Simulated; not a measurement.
# Simulated STM of Au(100)-p(2x2)-Co, hollow site, part 2 of 4

Aim: Tersoff-Hamann images and vacuum spectra of Au(100)-p(2x2)-Co, hollow site.

Plane-wave DFT, PBE, built-in PAW (the session's first sound run).

So far, work function, upper face (eV): step 2 (relaxation) 4.19.

### 3. Images and spectra

This step: plane-wave DFT, PBE, built-in PAW; Tersoff-Hamann images.

In the Tersoff-Hamann model the current follows the density of the states between the Fermi level and the bias, at the tip's place. That density is a faint tail, so the mesh is dense, empty bands are added and converged tightly, and narrow windows give the spectrum.

input.yaml reads:

```yaml
crystal:
  lattice:
    - [5.7699913345, 0.0, 0.0]
    - [0.0, 5.7699913345, 0.0]
    - [0.0, 0.0, 24.8455074616]
  atoms:
    - { symbol: Au, position: [0.25, 0.25, 0.3421141634] }
    - { symbol: Au, position: [0.25, 0.75, 0.3421141634] }
    - { symbol: Au, position: [0.75, 0.25, 0.3421141634] }
    - { symbol: Au, position: [0.75, 0.75, 0.3421141634] }
    - { symbol: Au, position: [0.0, 0.0, 0.4242215626] }
    - { symbol: Au, position: [0.0, 0.5, 0.4242215626] }
    - { symbol: Au, position: [0.5, 0.0, 0.4242215626] }
    - { symbol: Au, position: [0.5, 0.5, 0.4242215626] }
    - { symbol: Au, position: [0.25, 0.25, 0.5101381399] }
    - { symbol: Au, position: [0.25, 0.75, 0.5103261482] }
    - { symbol: Au, position: [0.75, 0.25, 0.5103261482] }
    - { symbol: Au, position: [0.75, 0.75, 0.5114300941] }
    - { symbol: Au, position: [-0.0066487556, -0.0066487556, 0.5981324817] }
    - { symbol: Au, position: [-0.0066487556, 0.5066487556, 0.5981324817] }
    - { symbol: Au, position: [0.5066487556, -0.0066487556, 0.5981324817] }
    - { symbol: Au, position: [0.5066487556, 0.5066487556, 0.5981324817] }
    - { symbol: Co, position: [0.25, 0.25, 0.6552060996], spin: 2.0 }
magnetization:
  spin_polarized: true
kpoints:
  mp_grid: { grid: [10, 10, 1] }
hamiltonian:
  xc: pbe
scf:
  occupations: { method: fermi_dirac, width: 0.05 }
  convergence: { dr2_threshold: 1.0e-09 }
  n_extra_bands: 33
efield:
  axis: 3
  dipole_correction: true
  ramp_position: 0.97
  ramp_width: 0.06
output:
  band_densities:
    - { e_range: [-0.05, 0] }
    - { e_range: [-0.4, 0] }
    - { e_range: [-1.2, 0] }
    - { e_range: [0, 0.05] }
    - { e_range: [0, 0.4] }
    - { e_range: [0, 1.2] }
    - { e_range: [-2.0, -1.8] }
    - { e_range: [-1.8, -1.6] }
    - { e_range: [-1.6, -1.4] }
    - { e_range: [-1.4, -1.2] }
    - { e_range: [-1.2, -1.0] }
    - { e_range: [-1.0, -0.8] }
    - { e_range: [-0.8, -0.6] }
    - { e_range: [-0.6, -0.4] }
    - { e_range: [-0.4, -0.2] }
    - { e_range: [-0.2, 0.0] }
    - { e_range: [0.0, 0.2] }
    - { e_range: [0.2, 0.4] }
    - { e_range: [0.4, 0.6] }
    - { e_range: [0.6, 0.8] }
    - { e_range: [0.8, 1.0] }
    - { e_range: [1.0, 1.2] }
    - { e_range: [1.2, 1.4] }
    - { e_range: [1.4, 1.6] }
    - { e_range: [1.6, 1.8] }
    - { e_range: [1.8, 2.0] }
  band_residual_tolerance: 0.0001
  dos: { projected: true, e_range: [-5, 4] }
  write_potential: true
  write_density: true
  volumetric_format: npy
```

Run with:

```sh
$ dft run input.yaml --threads 4 --pin off --max-ram 12288MiB --backend cpu --events-out ev --progress --plain --runs-dir out
```

Numbers of over 12 decimals in the logs are rounded to 6 here.

Log:

```text
[...]
Crystal: 17 atoms, lattice volume = 827.177 Å³
Basis set: ecut = 420 eV, 16279 PW (Γ)
Bands: 194, of which v1, the nominal top of the filled ones, is band 161 counted from 1 (160 counted from 0)
Symmetry: 8 space group operations
k-points: 21 of 100
[...]
Starting moments: Σ|m| = 2 μB on 1 of 17 sites
[...]
SCF iter   1: F=—  HF=-215512.534722 eV  |F-HF|=—  |Δ(HF+E_count)|=         —  Δρ=2.31e-2 (↑2.26e-2 ↓2.31e-2)  dr2=2.38e1  dr2_m=3.89e-2  M=1.933 μB ∫|m|=2.174 μB  β_m=1.00  ethr=3.10e-3  p=-0.000 e·Å  D=-1.97e-6 V/Å  ΔV_dip=0.00 eV  dr2_dipole=5.90e-1  V_vac-E_F(+/−)=4.41/4.41 eV  ⟨swp⟩=7.3  Hψ=33248  notcnv=0  defer=234
[...]
SCF iter  16: F=-215510.065773 eV  HF=-215510.065773 eV  |F-HF|=5.82e-10  |Δ(HF+E_count)|=  5.82e-11  Δρ=9.44e-8 (↑5.58e-8 ↓9.44e-8)  dr2=2.38e-10  dr2_m=1.53e-11  M=2.238 μB ∫|m|=2.586 μB  ethr=1.00e-12  p=0.165 e·Å  D=3.60e-2 V/Å  ΔV_dip=-0.90 eV  dr2_dipole=2.85e-11  V_vac-E_F(+/−)=4.18/5.08 eV  ⟨swp⟩=19.1  Hψ=43320  notcnv=0
SCF 1 converged in 16 iterations: F = -215510.065773 eV  dr2 = 2.38e-10
[...]
Symmetry: 4 space group operations
k-points: 36 of 100
[...]
SCF iter   1: F=—  HF=-215510.065773 eV  |F-HF|=—  |Δ(HF+E_count)|=         —  Δρ=9.38e-8 (↑5.39e-8 ↓9.38e-8)  dr2=2.29e-10  dr2_m=1.52e-11  M=2.238 μB ∫|m|=2.586 μB  ethr=1.00e-12  p=0.165 e·Å  D=3.60e-2 V/Å  ΔV_dip=-0.90 eV  dr2_dipole=2.85e-11  V_vac-E_F(+/−)=4.18/5.08 eV  ⟨swp⟩=1.0  Hψ=52497  notcnv=0
efield: sawtooth ramp at fractional position 0.9700 (kept from the solve that this one continues, or follows in the run), width 0.0600; the density the first Hamiltonian is built on has a dipole p = 0.165 e·Å; the dipole correction subtracts the counter field D = 3.60e-2 V/Å, which shifts the + side's vacuum level by -0.90 eV against the − side's; the planar-averaged density in the ramp window peaks in size at 1.3e-5 e/Å³
[...]
SCF iter   2: F=—  HF=-215510.065773 eV  |F-HF|=—  |Δ(HF+E_count)|=   7.54e-9  Δρ=4.43e-6 (↑3.35e-7 ↓4.43e-6)  dr2=4.37e-7  dr2_m=3.40e-8  M=2.238 μB ∫|m|=2.586 μB  β_m=0.30  ethr=1.00e-12  p=0.165 e·Å  D=3.60e-2 V/Å  ΔV_dip=-0.90 eV  dr2_dipole=1.31e-7  V_vac-E_F(+/−)=4.18/5.08 eV  ⟨swp⟩=4.2  Hψ=28359  notcnv=0
[...]
SCF iter   8: F=-215510.065773 eV  HF=-215510.065773 eV  |F-HF|=9.90e-10  |Δ(HF+E_count)|=   1.14e-9  Δρ=5.28e-8 (↑3.21e-8 ↓5.28e-8)  dr2=5.58e-11  dr2_m=1.23e-12  M=2.238 μB ∫|m|=2.586 μB  ethr=1.00e-12  p=0.165 e·Å  D=3.60e-2 V/Å  ΔV_dip=-0.90 eV  dr2_dipole=1.21e-12  V_vac-E_F(+/−)=4.18/5.08 eV  ⟨swp⟩=1.4  Hψ=27178  notcnv=0
SCF 2 converged in 8 iterations: F = -215510.065773 eV  dr2 = 5.58e-11
[...]
SCF converged after 16 iterations
Magnetization: 2.2383 μB (161.6191 up, 159.3809 down)
Absolute magnetization: 2.5920 μB (∫|ρ↑−ρ↓|, with the PAW one-centre terms)
[...]
Per-site moments (μB) at R_I (Å): [(0.00297819, 1.190061), (-0.00332176, 1.190061), (-0.00332176, 1.190061), (0.0035069, 1.190061), (9.809331767819935e-5, 1.190061), (9.809331767836752e-5, 1.190061), (9.809331767833092e-5, 1.190061), (9.809331767833264e-5, 1.190061), (-0.000598897, 1.190062), (-0.009561, 1.190062), (-0.009561, 1.190062), (-0.00271218, 1.190114), (0.028004, 1.043282), (0.028004, 1.043282), (0.028004, 1.043282), (0.028004, 1.043282), (2.068787, 1.043282)]
Free energy (F): -215510.065773 eV
[...]
Internal energy: -215509.991610 eV  (E = F + TS)
E sigma→0 (E₀):  -215510.028692 eV
Entropy (-TS):   -0.074163 eV (-4.363 meV/atom)
Fermi energy:    3.961944 eV
Dipole field:    D = 0.036045 V/Å  (p = 0.164770 e·Å, saw-weighted, corrected)
Work function:   Φ+ = 4.1810 eV   Φ− = 5.0765 eV
[...]
--- Band table (eV; the first three rows and the last of 42) ---
  k-point 0 ↑: bands = [... 157 lower, 3.7719, 3.7891, 3.7891, 3.8895, 3.9529, 4.1821, 4.1821, 4.2793, ... 29 higher]
  k-point 1 ↑: bands = [... 157 lower, 3.1247, 3.2024, 3.8901, 3.9708, 4.0469, 4.2814, 4.3992, 4.8479, ... 29 higher]
  k-point 2 ↑: bands = [... 157 lower, 2.6474, 3.1711, 3.8199, 4.0773, 4.1538, 4.4341, 4.5900, 5.2021, ... 29 higher]
  k-point 20 ↓: bands = [... 157 lower, 3.5269, 3.7001, 3.7131, 3.7131, 4.1623, 4.2080, 4.3769, 4.3769, ... 29 higher]
--- Band densities, each state counted as filled ---
  window                                       electrons  max residual (eV)  cut levels
  e_range: [-0.05, 0]                0.170000 + 0.240000             1.4e-6           0
  e_range: [-0.4, 0]                 1.040000 + 1.570000             1.5e-6           0
  e_range: [-1.2, 0]                 3.130000 + 5.350000             1.7e-6           0
  e_range: [0, 0.05]                 0.160000 + 0.420000             1.9e-6           0
  e_range: [0, 0.4]                  1.080000 + 2.630000             8.4e-6           0
  e_range: [0, 1.2]                  3.130000 + 5.430000             3.5e-5           0
  e_range: [-2, -1.8]                4.420000 + 3.950000             1.6e-6           0
  e_range: [-1.8, -1.6]              2.710000 + 1.440000             1.3e-6           0
  e_range: [-1.6, -1.4]              1.820000 + 0.980000             1.9e-6           0
  e_range: [-1.4, -1.2]              1.010000 + 0.740000             1.7e-6           0
  e_range: [-1.2, -1]                0.570000 + 0.540000             1.6e-6           0
  e_range: [-1, -0.8]                0.400000 + 0.640000             1.5e-6           0
  e_range: [-0.8, -0.6]              0.720000 + 1.090000             1.6e-6           0
  e_range: [-0.6, -0.4]              0.400000 + 1.510000             1.7e-6           0
  e_range: [-0.4, -0.2]              0.490000 + 0.790000             1.5e-6           0
  e_range: [-0.2, 0]                 0.550000 + 0.780000             1.5e-6           0
  e_range: [0, 0.2]                  0.570000 + 1.640000             2.7e-6           0
  e_range: [0.2, 0.4]                0.510000 + 0.990000             8.4e-6           0
  e_range: [0.4, 0.6]                0.460000 + 0.860000             3.5e-5           0
  e_range: [0.6, 0.8]                0.550000 + 0.470000             2.1e-5           0
  e_range: [0.8, 1]                  0.520000 + 0.790000             3.1e-5           0
  e_range: [1, 1.2]                  0.520000 + 0.680000             2.6e-5           0
  e_range: [1.2, 1.4]                0.760000 + 0.320000             2.2e-5           0
  e_range: [1.4, 1.6]                0.350000 + 0.640000             2.1e-5           0
  e_range: [1.6, 1.8]                0.620000 + 0.590000             2.6e-5           0
  e_range: [1.8, 2]                  0.720000 + 0.560000             1.4e-5           0
```

Run time: 17 min. Hardware: 4 threads of Arm Neoverse V1, shared host; peak memory 9.8 GiB; 67 min of CPU time.

This step gave:

```yaml
energy_at_zero_smearing: -215510.0287 eV
total_moment: 2.238 μB
work_function_upper_face: 4.181 eV
work_function_lower_face: 5.077 eV
dipole_along_the_normal: 0.1648 e·Å
decay_constant_at_minus_0p05_v: 1.125 Å⁻¹
decay_constant_at_minus_0p4_v: 1.121 Å⁻¹
decay_constant_at_minus_1p2_v: 1.167 Å⁻¹
decay_constant_at_plus_0p05_v: 1.102 Å⁻¹
decay_constant_at_plus_0p4_v: 1.093 Å⁻¹
decay_constant_at_plus_1p2_v: 1.026 Å⁻¹
step_between_the_vacuum_levels: -0.8956 eV
```

Tip height over the top atom over a1 and a2. Constant current at the density 5.597e-05 e/Å^3, sample bias +0.4 V.

Ten even steps from '_' (2.29 Å) to '@' (3.44 Å):
```
==++******##******++==----::......::----
--==++++++**++++++==----::....__....::--
::--==============--::::..__________..::
::::----======----::::....__________....
::::--------------::::..______________..
::::----======----::::....__________....
::--==============--::::..__________..::
--==++++++**++++++==----::....__....::--
==++******##******++==----::......::----
++**##############**++==--::::::::::--==
**####%%%%%%%%%%####**++==--::::::--==++
####%%%%@@@@@@%%%%####**++==------==++**
##%%%%@@@@@@@@@@%%%%##**++==------==++**
##%%@@@@@@@@@@@@@@%%##**++====--====++**
##%%@@@@@@@@@@@@@@%%####**====--====**##
##%%@@@@@@@@@@@@@@%%##**++====--====++**
##%%%%@@@@@@@@@@%%%%##**++==------==++**
####%%%%@@@@@@%%%%####**++==------==++**
**####%%%%%%%%%%####**++==--::::::--==++
++**##############**++==--::::::::::--==
```
Columns: a1 from 0 to 0.95; rows upwards: a2 from 0 to 0.95.

Tip height over the top atom over a1 and a2. Constant current at the density 1.258e-06 e/Å^3, sample bias -0.4 V.

Ten even steps from '_' (4.00 Å) to '@' (4.84 Å):
```
==++**************++====--::::..::::--==
====++++++**++++++====--::..........::--
----====++++++====----::....______....::
::----==========----::::..__________..::
::----==========----::....__________....
::----==========----::::..__________..::
----====++++++====----::....______....::
====++++++**++++++====--::..........::--
==++**************++====--::::..::::--==
++**##############**++====--::::::--====
**####%%%%%%%%%%####**++==----------==++
####%%%%@@@@@@%%%%####**++==------==++**
##%%%%@@@@@@@@@@%%%%##**++==========++**
##%%@@@@@@@@@@@@@@%%##**++++======++++**
##%%@@@@@@@@@@@@@@%%##****++======++****
##%%@@@@@@@@@@@@@@%%##**++++======++++**
##%%%%@@@@@@@@@@%%%%##**++==========++**
####%%%%@@@@@@%%%%####**++==------==++**
**####%%%%%%%%%%####**++==----------==++
++**##############**++====--::::::--====
```
Columns: a1 from 0 to 0.95; rows upwards: a2 from 0 to 0.95.

Tip height over the top atom over a1 and a2. Constant current at the density 8.236e-05 e/Å^3, sample bias -1.2 V, tip polarisation 0.4 along the up spin.

Ten even steps from '_' (2.14 Å) to '@' (3.52 Å):
```
==++++**********++++==----::......::----
--====++++++++++====----::....__....::--
::----==========----::::....______....::
::::--------------::::....__________....
::::::----------::::::..______________..
::::--------------::::....__________....
::----==========----::::....______....::
--====++++++++++====----::....__....::--
==++++**********++++==----::......::----
++****##########****++==--::::::::::--==
**####%%%%%%%%%%####**++==--::::::--==++
**##%%%%@@@@@@%%%%##**++==----::----==++
##%%%%@@@@@@@@@@%%%%##**++==------==++**
##%%@@@@@@@@@@@@@@%%##**++==------==++**
##%%@@@@@@@@@@@@@@%%##**++==------==++**
##%%@@@@@@@@@@@@@@%%##**++==------==++**
##%%%%@@@@@@@@@@%%%%##**++==------==++**
**##%%%%@@@@@@%%%%##**++==----::----==++
**####%%%%%%%%%%####**++==--::::::--==++
++****##########****++==--::::::::::--==
```
Columns: a1 from 0 to 0.95; rows upwards: a2 from 0 to 0.95.

Tip height over the top atom over a1 and a2. Constant current at the density 2.542e-06 e/Å^3, sample bias -1.2 V, tip polarisation 0.4 along the up spin.

Ten even steps from '_' (3.97 Å) to '@' (4.86 Å):
```
==++**************++====--::......::--==
--==++++++++++++++==----::..........::--
----====++++++====----::....______....::
::----==========----::....__________....
::------======------::....__________....
::----==========----::....__________....
----====++++++====----::....______....::
--==++++++++++++++==----::..........::--
==++**************++====--::......::--==
++**##############**++==----::::::----==
**####%%%%%%%%%%####**++==----------==++
####%%%%@@@@@@%%%%####**++==------==++**
##%%%%@@@@@@@@@@%%%%##**++====--====++**
##%%@@@@@@@@@@@@@@%%##**++++======++++**
##%%@@@@@@@@@@@@@@%%##**++++======++++**
##%%@@@@@@@@@@@@@@%%##**++++======++++**
##%%%%@@@@@@@@@@%%%%##**++====--====++**
####%%%%@@@@@@%%%%####**++==------==++**
**####%%%%%%%%%%####**++==----------==++
++**##############**++==----::::::----==
```
Columns: a1 from 0 to 0.95; rows upwards: a2 from 0 to 0.95.

Density over a1 and a2. Constant height 4.5 Å over the top atom, sample bias +1.2 V.

Ten even steps from '_' (0.43 × 1e-5 e/Å³) to '@' (2.13 × 1e-5 e/Å³):
```
::----==========----::::....______....::
::::--------------::::....__________....
....::::::::::::::......______________..
......::::::::::......__________________
......::::::::::......__________________
......::::::::::......__________________
....::::::::::::::......______________..
::::--------------::::....__________....
::----==========----::::....______....::
--====++++++++++====--::::..........::::
====++****##****++====--::..........::--
==++**##%%%%%%##**++==----::......::----
++**##%%%%@@%%%%##**++==--::::::::::--==
++**%%%%@@@@@@%%%%**++==--::::::::::--==
++##%%@@@@@@@@@@%%##++==--::::::::::--==
++**%%%%@@@@@@%%%%**++==--::::::::::--==
++**##%%%%@@%%%%##**++==--::::::::::--==
==++**##%%%%%%##**++==----::......::----
====++****##****++====--::..........::--
--====++++++++++====--::::..........::::
```
Columns: a1 from 0 to 0.95; rows upwards: a2 from 0 to 0.95.

The local density of states 4 A over the top atom by energy, zero at the Fermi level; values in e/(Å³ eV):

| energy (eV) | mean over the cell | over Co (atom 17) | over Au (atom 13) |
| --- | --- | --- | --- |
| -1.90 | 1.1e-6 | 1.6e-6 | 1.1e-6 |
| -1.70 | 2.0e-6 | 6.3e-6 | 1.7e-6 |
| -1.50 | 6.1e-6 | 2.5e-5 | 4.9e-6 |
| -1.30 | 3.4e-6 | 9.0e-6 | 3.2e-6 |
| -1.10 | 2.3e-6 | 5.7e-6 | 2.2e-6 |
| -0.90 | 1.7e-6 | 4.1e-6 | 1.6e-6 |
| -0.70 | 8.9e-6 | 2.4e-5 | 8.2e-6 |
| -0.50 | 9.1e-6 | 4.2e-5 | 7.0e-6 |
| -0.30 | 1.4e-5 | 3.7e-5 | 1.3e-5 |
| -0.10 | 5.6e-6 | 1.4e-5 | 5.3e-6 |
| -0.03 | 4.6e-6 | 7.2e-6 | 4.7e-6 |
| 0.03 | 1.6e-5 | 4.1e-5 | 1.5e-5 |
| 0.10 | 2.3e-5 | 5.4e-5 | 2.2e-5 |
| 0.30 | 9.0e-6 | 1.8e-5 | 8.9e-6 |
| 0.50 | 2.5e-5 | 5.9e-5 | 2.4e-5 |
| 0.70 | 1.9e-5 | 5.3e-5 | 1.8e-5 |
| 0.90 | 3.0e-5 | 6.2e-5 | 2.9e-5 |
| 1.10 | 3.8e-5 | 8.5e-5 | 3.6e-5 |
| 1.30 | 6.9e-5 | 1.7e-4 | 6.5e-5 |
| 1.50 | 6.9e-5 | 1.7e-4 | 6.5e-5 |
| 1.70 | 8.6e-5 | 2.3e-4 | 8.2e-5 |
| 1.90 | 7.9e-5 | 1.8e-4 | 7.7e-5 |

[end of part 2 of 4]

[Logs are printed without paths, hosts, clocks, repeated set-up lines and the standing remarks that a program may print on its own settings, such as how far it seeks lower states.]

[Hosts, paths, dates, database ids (printed as entryN), source tags and the programs' standing remarks are cut or masked in the printed files.]
